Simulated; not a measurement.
# V_N-V_Al in AlN (F-43m), charge +1

Wanted: the geometry of V_N-V_Al at charge +1 in AlN (F-43m), and the states that it brings. We take a cell of 54 host atoms with 1 N and 1 Al taken out.

Main program and level: unnamed code; plane-wave PAW DFT, r2SCAN, HSE06 and PBE0; relaxation and single points of a defect supercell at fixed charge in a uniform background.

Report form: the programs' logs are mostly left out.

## 1. The starting structure

The cell holds 52 atoms: 26 Al and 26 N. Cell: a = 9.269 Å, b = 9.269 Å, c = 9.269 Å, α = 60.0°, β = 60.0°, γ = 60.0°. It derives from AlN (space group F-43m). Nearest the centre at fractional (0.375, 0.375, 0.542): N28 at 2.38 Å, N12 at 2.38 Å, N24 at 2.38 Å, Al31 at 2.38 Å, Al43 at 2.38 Å, Al27 at 2.38 Å, Al33 at 3.23 Å, Al45 at 3.23 Å. The cell carries charge +1.

Coordinates:

```xyz
52
Lattice="0.0000 6.5542 6.5542 6.5542 0.0000 6.5542 6.5542 6.5542 0.0000" Properties=species:S:1:pos:R:3 pbc="T T T"
Al    0.0000    0.0000    0.0000
N     1.0924    1.0924    1.0924
Al    2.1847    2.1847    0.0000
N     3.2771    3.2771    1.0924
Al    4.3695    4.3695    0.0000
N     5.4618    5.4618    1.0924
Al    2.1847    0.0000    2.1847
N     3.2771    1.0924    3.2771
Al    4.3695    2.1847    2.1847
N     5.4618    3.2771    3.2771
Al    6.5542    4.3695    2.1847
N     7.6466    5.4618    3.2771
Al    4.3695    0.0000    4.3695
N     5.4618    1.0924    5.4618
Al    6.5542    2.1847    4.3695
N     7.6466    3.2771    5.4618
Al    8.7389    4.3695    4.3695
N     9.8313    5.4618    5.4618
Al    0.0000    2.1847    2.1847
N     1.0924    3.2771    3.2771
Al    2.1847    4.3695    2.1847
N     3.2771    5.4618    3.2771
Al    4.3695    6.5542    2.1847
N     5.4618    7.6466    3.2771
Al    2.1847    2.1847    4.3695
N     3.2771    3.2771    5.4618
Al    4.3695    4.3695    4.3695
N     7.6466    7.6466    5.4618
Al    4.3695    2.1847    6.5542
N     5.4618    3.2771    7.6466
Al    6.5542    4.3695    6.5542
N     7.6466    5.4618    7.6466
Al    8.7389    6.5542    6.5542
N     9.8313    7.6466    7.6466
Al    0.0000    4.3695    4.3695
N     1.0924    5.4618    5.4618
Al    2.1847    6.5542    4.3695
N     3.2771    7.6466    5.4618
Al    4.3695    8.7389    4.3695
N     5.4618    9.8313    5.4618
Al    2.1847    4.3695    6.5542
N     3.2771    5.4618    7.6466
Al    4.3695    6.5542    6.5542
N     5.4618    7.6466    7.6466
Al    6.5542    8.7389    6.5542
N     7.6466    9.8313    7.6466
Al    4.3695    4.3695    8.7389
N     5.4618    5.4618    9.8313
Al    6.5542    6.5542    8.7389
N     7.6466    7.6466    9.8313
Al    8.7389    8.7389    8.7389
N     9.8313    9.8313    9.8313
```

Screening for the image-charge correction: ε∞ = 4.64, ε0 = 8.51, computed on the host (DFPT, PBEsol, on the r2SCAN cell), and a cell off the functional's own equilibrium shifts the ionic part.

The cell's shortest repeat is 9.3 Å.

The total moment is held at 1 μB.

## 2. Relaxing the atoms, r2SCAN

Random displacements of about 0.05 Å break the site symmetry at the start, so that the relaxation can reach a distorted minimum if there is one. Forces are taken at one point at (¼, ¼, ¼). The cell holds 1 electron fewer than the neutral one, with a uniform background that keeps it neutral on the whole. The electron count is odd, so at least one spin is unpaired; this run locks the moment at 1 μB.

Input file qp1_M1.relax/input.yaml:

```yaml
crystal:
  lattice:
    - [0.0, 2.18472995, 2.18472995]
    - [2.18472995, 0.0, 2.18472995]
    - [2.18472995, 2.18472995, 0.0]
  atoms:
    - { symbol: Al, position: [0.0, 0.0, 0.0] }
    - { symbol: "N", position: [0.25, 0.25, 0.25] }
  supercell: [3, 3, 3]
  defects: [{ vacancy: 27 }, { vacancy: 28 }]
total_charge: 1
basis:
  ecutwfc: 500
  xc_grid: 2
hamiltonian:
  xc: r2scan
  pseudopotentials: { kind: paw, paw: { folder: soft_1 } }
kpoints:
  mp_grid: { grid: [1, 1, 1], shift: [0.25, 0.25, 0.25] }
magnetization:
  spin_polarized: true
  initial_magnetization: 1
  spin_locking: { lock_magnetization: hard }
scf:
  occupations: { method: fixed }
  max_iter: 100
output:
  forces: true
  charged_corrections:
    epsilon: 4.64
    static_epsilon: 8.51
    defect_position: [0.375, 0.375, 0.541667]
relax:
  f_tol: 0.02
  max_steps: 60
  random_displacement: { amplitude: 0.05, seed: 3566 }
checkpoint:
  write: "../qp1_M1.relax.run"
  compress: false
  write_wavefunctions: true
  write_every: 100000
```

On the command line:

```
> dft run input.yaml --threads 8 --pin off --max-ram 18841MiB --backend cpu --events-out ev --progress --plain --runs-dir out
```

Run time: 47 s. Hardware: 8 threads of Arm Neoverse V2, shared host; peak memory 1.8 GiB; 5.9 min of CPU time.

The steps of the relaxation:

```csv
step,energy less that of the first step (eV),largest force component (eV/Å)
1,0.0000,2.3287
2,-1.9243,1.1971
3,-2.5296,0.2679
4,-2.5284,0.2995
5,-2.5397,0.0162
```

Relaxation step 4 was tried and not accepted.

The atoms that moved most (Å, from the sites as typed, ahead of the random displacement, the mean shift of all atoms taken out):

```csv
atom,dx,dy,dz,length
N28,0.134,0.135,0.137,0.234
N24,-0.116,0.116,-0.111,0.198
N12,0.108,-0.109,-0.103,0.184
Al27,-0.087,-0.088,-0.090,0.153
Al43,-0.091,0.081,0.088,0.150
Al31,0.083,-0.089,0.085,0.148
Al25,-0.004,-0.004,-0.031,0.031
Al45,-0.021,0.018,0.000,0.028
```

The largest force component ends at 0.0162 eV/Å, within the tolerance of 0.02 eV/Å. The energy fell by 2.54 eV, counted from the randomly displaced start.

The atoms nearest to the centre after the run:

```csv
atom,distance (Å)
Al43,2.517
Al31,2.519
Al27,2.519
N12,2.557
N24,2.566
N28,2.602
N38,3.219
N22,3.220
N44,3.222
N10,3.224
N32,3.225
Al39,3.229
N16,3.229
Al17,3.233
Al11,3.234
Al23,3.235
```

## 3. Relaxation, HSE06

A change of functional changes the forces, most of all where a carrier localises, so the structure is relaxed again under HSE06.

Input file qp1_M1.hrelax/input.yaml:

```yaml
crystal:
  checkpoint: "../qp1_M1.relax.run"
  host: checkpoint
total_charge: 1
basis:
  ecutwfc: 420
  xc_grid: 2
hamiltonian:
  xc: hse06
  pseudopotentials: { kind: paw, paw: { folder: soft_1 } }
kpoints:
  mp_grid: { grid: [1, 1, 1], shift: [0.25, 0.25, 0.25] }
magnetization:
  spin_polarized: true
  initial_magnetization: 1
  spin_locking: { lock_magnetization: hard }
scf:
  occupations: { method: fixed }
  max_iter: 100
output:
  forces: true
  charged_corrections:
    epsilon: 4.64
    static_epsilon: 8.51
    defect_position: [0.375, 0.375, 0.541667]
relax:
  f_tol: 0.03
  max_steps: 40
  escape_saddle: false
checkpoint:
  write: "../qp1_M1.hrelax.run"
  compress: false
  write_wavefunctions: true
  write_every: 100000
```

Run time: 2.7 min. Hardware: 8 threads; peak memory 2 GiB; 19 min of CPU time.

The steps of the relaxation:

```csv
step,energy less that of the first step (eV),largest force component (eV/Å)
1,0.0000,0.0738
2,-0.0015,0.0389
3,-0.0019,0.0087
```

The atoms that moved most (Å):

```csv
atom,dx,dy,dz,length
N24,0.007,-0.007,0.007,0.012
Al27,-0.004,-0.003,-0.003,0.006
Al33,0.003,-0.002,0.003,0.005
```

The largest force component ends at 0.0087 eV/Å, within the tolerance of 0.03 eV/Å. The energy fell by 0.00 eV.

Neighbours of the ideal centre at the end:

```csv
atom,distance (Å)
Al43,2.520
Al31,2.524
Al27,2.525
N24,2.554
N12,2.555
N28,2.604
N38,3.219
N22,3.220
N44,3.221
N10,3.224
N32,3.224
N16,3.227
Al39,3.228
Al17,3.234
Al23,3.234
Al11,3.236
```

## 4. Single point on the relaxed structure

The relaxed structure is kept and the sampling changed to a 2×2×2 shifted mesh. This run also reports how far each state near the gap is spread, and the spin density at the nuclei.

The sampling is now a 2×2×2 shifted mesh.

Input file qp1_M1.hyb/input.yaml:

```yaml
crystal:
  checkpoint: "../qp1_M1.hrelax.run"
  host: checkpoint
total_charge: 1
basis:
  ecutwfc: 420
  xc_grid: 2
hamiltonian:
  xc: hse06
  pseudopotentials: { kind: paw, paw: { folder: soft_1 } }
kpoints:
  mp_grid: { grid: [2, 2, 2], shift: [0.5, 0.5, 0.5] }
magnetization:
  spin_polarized: true
  initial_magnetization: 1
  spin_locking: { lock_magnetization: hard }
scf:
  occupations: { method: fixed }
  max_iter: 100
output:
  forces: true
  charged_corrections:
    epsilon: 4.64
    static_epsilon: 8.51
    defect_position: [0.375, 0.375, 0.541667]
  eigenvalues: true
  eigenstates: { localisation: true }
  populations: true
  efg: {}
  write_density: true
  write_potential: true
  volumetric_format: npy
checkpoint:
  read: "../qp1_M1.hrelax.run"
  write: "../qp1_M1.hyb.run"
  compress: false
  write_wavefunctions: false
  write_every: 100000
```

Wall time 5.5 min (8 threads); peak memory 7.8 GiB.

Under HSE06 at a 2×2×2 shifted mesh the largest force component on this structure is 0.18 eV/Å, so it isn't at rest in these settings.

From eigenstates.tsv, first k-point; energies on the run's zero. The participation number counts the atoms that a state is spread over, of 52; bands count from 0.

```csv
spin,band,energy (eV),occupation,participation,largest share on,share
down,97,5.197,1.00,32.0,N28,0.07
down,98,5.306,1.00,21.9,N52,0.09
down,99,5.420,1.00,27.2,N50,0.07
down,100,5.456,1.00,22.6,N46,0.08
down,101,6.370,1.00,8.5,N12,0.21
down,102,6.719,1.00,11.0,Al31,0.15
down,103,8.266,0.00,3.1,N28,0.54
down,104,8.307,0.00,3.7,N24,0.41
down,105,10.972,0.00,15.5,Al27,0.16
down,106,11.296,0.00,21.6,Al31,0.11
down,107,11.362,0.00,42.7,Al9,0.04
up,98,5.151,1.00,32.6,N48,0.04
up,99,5.169,1.00,27.5,N2,0.06
up,100,5.346,1.00,14.7,N28,0.19
up,101,5.360,1.00,26.0,N20,0.07
up,102,5.431,1.00,26.0,N28,0.07
up,103,5.738,1.00,6.3,N12,0.27
up,104,8.604,0.00,7.7,Al31,0.20
up,105,11.306,0.00,30.4,Al27,0.09
up,106,11.353,0.00,42.9,Al31,0.04
up,107,11.438,0.00,42.3,Al3,0.04
up,108,11.720,0.00,39.0,Al27,0.08
```

Under HSE06 at the first k-point of a 2×2×2 shifted mesh, the highest filled state is spin down, spread over 11 of 52 atoms, and the lowest empty one, 1.55 eV above it, is spin down, spread over 3 of 52 atoms.

Löwdin populations of the atoms near the centre, and their excess over far atoms of the same element, which can also hold differences between inequivalent host sites (the log counts sites from 0):

```csv
atom,distance from the centre (Å),electrons,excess
Al43,2.52,1.963,0.073
Al31,2.52,1.964,0.073
Al27,2.53,1.958,0.067
N24,2.55,5.838,-0.185
N12,2.55,5.847,-0.176
N28,2.60,5.789,-0.233
N38,3.22,6.021,-0.002
N22,3.22,6.021,-0.002
```

The largest moments in the atoms' spheres: N28 0.47, N24 0.39, N12 0.38, N34 0.05, N46 0.05, N52 0.04 μB.

Spin density in the ac plane at fractional y = 0.375, through the centre, with atoms of Al and N within 0.45 Å of it.

Ten even steps from '0' (-0.08 e/Å³) to '9' (0.49 e/Å³), each cell a mean:
```
11111111111111111111111111
11111111111111111111111111
11111111111111111111111111
21111111121222111111111112
22442111236332111111111112
22694111137932111112121111
11364211113641111111111111
11122211111221111111111111
11111111111111111111111111
11111111111111111111111111
11111111111111111111111111
11111111100011111111111111
11111111000000111111111111
11111111000000001111111111
11111111000000001111111111
11111111100000001111111111
11111111110000001111111111
11111111111100001111111111
11111111111111111111111111
11111111111111111111111111
11111111111111111110111111
11111111111111111111111111
11111111111111111111111111
11111111111111111111111111
```
Columns run along a (9.3 Å), rows up along c (9.3 Å). Atoms in or near the plane, at fractional coordinates: Al at (0.00, 0.00), N at (0.08, 0.09), Al at (0.00, 0.33), N at (0.08, 0.42), Al at (0.00, 0.67), N at (0.06, 0.76), Al at (0.33, 0.00), N at (0.42, 0.09), Al at (0.33, 0.33), N at (0.43, 0.76), Al at (0.67, 0.00), N at (0.75, 0.08), Al at (0.69, 0.33), N at (0.75, 0.42) and more.

Electrostatic potential energy in the ac plane at fractional y = 0.375, through the centre, with atoms of Al and N within 0.45 Å of it. With pseudopotentials it is smooth inside the atoms' cores, unlike the true potential.

Ten even steps from '_' (-29 eV) to '@' (13 eV), each cell a mean:
```
%%****%%@@%%****%%##++##%%%%##++**%%**++##%%%%##++##
++++++%%@@@@%%++++++++##%%@@%%##++++++++##%%@@%%**++
****##%%@@@@@@%%##****##%%@@@@%%##**++**%%%%@@@@%%##
**++**%%@@@@@@@@@@##++++##@@@@@@@@%%**++##@@@@@@@@%%
++....**@@@@@@@@@@%%--__--##%%%%%%%%--__::##%%%%%%%%
**::__::%%@@@@@@@@@@++..__++##****##==____--####****
++++====%%@@@@@@@@@@@@**==++**++++++**==..--**++++++
##++##%%@@@@@@@@@@@@@@@@%%%%**++####++**######++**%%
%%++**%%@@@@@@@@@@@@@@@@@@@@%%++**%%**++##%%%%##++##
++++**%%@@@@@@@@@@@@@@@@@@@@@@##++++++++##%%@@%%**++
****##%%@@@@@@@@@@@@@@@@@@@@@@%%##******##%%@@@@%%##
##++**%%@@@@@@@@@@@@@@@@@@@@@@@@@@%%**++##%%@@@@@@%%
##::..--%%%%%%%%%%@@@@@@@@%%%%%%%%%%--__::##%%%%%%%%
##--____==##****##%%@@@@@@%%##****##==____--##******
++++--..==**++++++**%%@@@@%%##====++++--..--**++++++
##++**####**++****++**%%%%%%##==++##++****####++**%%
%%++**%%%%##++**%%**++##%%%%%%++++####++##%%%%**++##
++++++%%%%%%##++++++++##%%@@%%##++++**++**%%%%%%**++
**++##%%%%@@%%##**++**##%%@@@@%%%%**++++##%%%%@@%%##
##++**%%@@@@%%%%%%**++**%%@@@@@@@@%%**++##%%%%@@@@%%
##::__--%%%%%%%%%%++__..++%%%%%%%%%%--__::##%%%%%%%%
##::____++##****##**..__..**##****##==____--####****
++**--..==**++++++**++::::++**++++++**==..--**++++++
##++########++##%%****######**++%%##++**######++**%%
```
Columns run along a (9.3 Å; values clipped at the 3rd and 97th percentile), rows up along c (9.3 Å). Atoms in or near the plane, at fractional coordinates: Al at (0.00, 0.00), N at (0.08, 0.09), Al at (0.00, 0.33), N at (0.08, 0.42), Al at (0.00, 0.67), N at (0.06, 0.76), Al at (0.33, 0.00), N at (0.42, 0.09), Al at (0.33, 0.33), N at (0.43, 0.76), Al at (0.67, 0.00), N at (0.75, 0.08), Al at (0.69, 0.33), N at (0.75, 0.42) and more.

Valence density in the ac plane at fractional y = 0.375, through the centre, with atoms of Al and N within 0.45 Å of it. It is the smooth field of the valence electrons, not physical close to the nuclei.

Ten even steps from '_' (0.0 e/Å³) to '@' (3.1 e/Å³), each cell a mean:
```
____________________________________________________
____________________________________________________
::....____________..::..__________......__________..
--==--..__________::====::________..----::________..
==%%##--__________..++%%**::______::++%%**::..____..
--##%%++..__________--##%%==..____..==%%@@++::____..
..--++==..__________..::====::______::++##**--..____
__..::....______________......________..::--::..____
__________________________________________....______
____________________________________________________
......____________________________......____________
::==--..__________________________..--==::________..
::**%%++::________________________::++%%**::..____..
::**@@%%==..______________________..==%%@@++::______
..--**##++::..____________________..::++##++--..____
__..::--::::__________________________::----::..____
______......____________________________......______
____________________________________________________
......__________........__________......____________
::==--..________..--==--..________::--==::..______..
--**%%++::______..==####==..______::++%%**::..____..
::**@@@@==..____..--##@@##--..____..==%%@@++::______
..--**##++::______..--****==..______::++##++::..____
__..::::::..________..::::::..________..::::::..____
```
Columns run along a (9.3 Å), rows up along c (9.3 Å). Atoms in or near the plane, at fractional coordinates: Al at (0.00, 0.00), N at (0.08, 0.09), Al at (0.00, 0.33), N at (0.08, 0.42), Al at (0.00, 0.67), N at (0.06, 0.76), Al at (0.33, 0.00), N at (0.42, 0.09), Al at (0.33, 0.33), N at (0.43, 0.76), Al at (0.67, 0.00), N at (0.75, 0.08), Al at (0.69, 0.33), N at (0.75, 0.42) and more.

## 5. Single point, PBE0

PBE0 on the same structure is run to see how far the result rests on the functional.

qp1_M1.hyb2/input.yaml, as its differences from qp1_M1.hyb/input.yaml of step 4:

```diff
@@ -8,3 +8,3 @@
 hamiltonian:
-  xc: hse06
+  xc: pbe0
   pseudopotentials: { kind: paw, paw: { folder: soft_1 } }
@@ -26,11 +26,5 @@
   eigenvalues: true
-  eigenstates: { localisation: true }
-  populations: true
-  efg: {}
-  write_density: true
-  write_potential: true
-  volumetric_format: npy
 checkpoint:
   read: "../qp1_M1.hrelax.run"
-  write: "../qp1_M1.hyb.run"
+  write: "../qp1_M1.hyb2.run"
   compress: false
```

The job ended after 5.8 min (8 threads; peak memory 9.1 GiB; 44 min of CPU time).

Under PBE0 at a 2×2×2 shifted mesh the largest force component on this structure is 0.20 eV/Å, so it isn't at rest in these settings. Filled and empty levels lie 1.06 eV apart.

The largest moments in the atoms' spheres: N28 0.47, N24 0.40, N12 0.39, N34 0.05, N46 0.05, N52 0.04 μB.

## 6. Results

- charge: +1
- total moment: 1.00 μB, locked in the input
- energy gained in the first finished relaxation of this state as set up: 2.54 eV, from the randomly displaced start
- largest displacement from the ideal sites (HSE06): 0.24 Å, counted against the far atoms
- atoms nearest to the centre (HSE06): Al 2.52, Al 2.52, Al 2.53, N 2.55, N 2.55, N 2.60 Å
- highest filled state at the first k-point: spin down, spread over 11 of 52 atoms
- lowest empty state at the first k-point: 1.55 eV above it, spin down, spread over 3 of 52 atoms
- largest moment in an atom's sphere: 0.47 μB on N28, 2.6 Å from the centre
- largest moment in an atom's sphere: 0.47 μB on N28, 2.6 Å from the centre

In words: At charge +1 the cell relaxes by 2.54 eV from its start (a figure that depends in part on that start) in its first finished relaxation; after the last one (HSE06) atoms stand up to 0.24 Å from the ideal sites; at the first k-point the highest filled state is spread over 11 of 52 atoms and the lowest empty one lies 1.55 eV above it. The energy fell by 2.540 eV from the randomly displaced start; against the sites as typed, N28 ends farthest off, by 0.23 Å, once the mean shift is taken out. Under HSE06, from the first step to the last the energy fell by 0.002 eV, and the largest move was 0.012 Å (N24). Under HSE06 at a 2×2×2 shifted mesh the largest force component on this structure is 0.18 eV/Å, so it isn't at rest in these settings. Keep in mind: the structures are those of HSE06; force components of up to 0.20 eV/Å remain in a run at the final settings.

[Logs are printed without paths, hosts, clocks, repeated set-up lines and the standing remarks that a program may print on its own settings, such as how far it seeks lower states.]

[Hosts, paths, dates, database ids (printed as entryN), source tags and the programs' standing remarks are cut or masked in the printed files.]

[A defect's name tells the site on which it was built; relaxed atoms can leave that site.]

[For some hosts the program warned that the k-mesh of the response run may be too coarse for force constants and the static dielectric constant; such warnings are not shown here.]
